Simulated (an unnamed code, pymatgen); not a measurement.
# Powder pattern of Y₂VPb₂

Space group Immm (no. 71), a = 4.3845 Å, b = 6.4473 Å, c = 9.0272 Å.

```csv
site,atom,x,y,z
4h,Pb,1/2,0.7352,0
4j,Y,0,1/2,0.2053
2a,V,0,0,0
```

The structure is made up (other elements in a known structure type) and was relaxed with DFT (PBEsol) in that symmetry; it need not be stable.

Q: Which lines appear with neutrons of λ = 2.52 Å between 5° and 90°, and how strong are they (lines of intensity 0.5 or more; no thermal factor)?

```
2θ (°)   d (Å)      I  hkl
27.792  5.2466   14.6  011
32.420  4.5136    3.7  002
37.263  3.9439   45.4  101
40.673  3.6256   34.9  110
46.016  3.2236    0.8  020
52.945  2.8266   46.6  112
55.045  2.7267    9.3  013
57.412  2.6233  100.0  022
60.638  2.4960   90.3  121
61.043  2.4810   84.3  103
67.879  2.2568   24.1  004
70.164  2.1923   42.1  200
77.057  2.0228    5.4  211
79.428  1.9720    1.8  202
79.711  1.9661    5.3  123
81.526  1.9297   27.2  130
82.241  1.9159    3.5  114
85.927  1.8488    8.6  024
88.064  1.8128    0.7  220
```

The strongest lines are 022 at 57.41°, 121 at 60.64° and 103 at 61.04°. These are simulated lines (pymatgen; kinematic powder neutron diffraction, constant wavelength, bound coherent scattering lengths of natural elements, Lorentz factor 1/(sin² θ cos θ), nuclear scattering alone).

Intensity goes as |F|² × multiplicity × Lorentz factor, with F = Σ b exp(−B s²) × Σ exp 2πi(hx + ky + lz) over the elements, s = sin θ/λ (b in fm):

| hkl | s (Å⁻¹) | Pb: b·T × phase sum | Y: b·T × phase sum | V: b·T × phase sum | abs F | m | L | I |
| --- | --- | --- | --- | --- | --- | --- | --- | --- |
| 022 | 0.191 | 9.40 × (-3.93) | 7.75 × (-3.38) | -0.38 × (2.00) | 64.0 | 4 | 4.9 | 100.0 |
| 004 | 0.222 | 9.40 × (4.00) | 7.75 × (1.73) | -0.38 × (2.00) | 50.2 | 2 | 3.9 | 24.1 |
| 211 | 0.247 | 9.40 × (-0.37) | 7.75 × (-1.11) | -0.38 × (2.00) | 12.9 | 8 | 3.3 | 5.4 |

For 022, |F| is 92 % of what all atoms in phase would give; for 211 it is 19 %.

What the underlying runs cost (Y2VPb2), all on 4 threads of Intel Xeon Platinum 8259CL at 2.50GHz (Skylake/Cascade Lake), shared host:

| program | run | level | atoms | k-mesh | cutoff | wall time |
| --- | --- | --- | --- | --- | --- | --- |
| pymatgen | neutron powder pattern | – | – | – | – | 1.7 s |
| unnamed code | cell relaxation | PBEsol, spin-polarised | 5 | 7×7×7 | 420 eV | 70 s |

[Logs are printed without paths, hosts, clocks, repeated set-up lines and the standing remarks that a program may print on its own settings, such as how far it seeks lower states.]

[A formula made up here can match a known compound.]
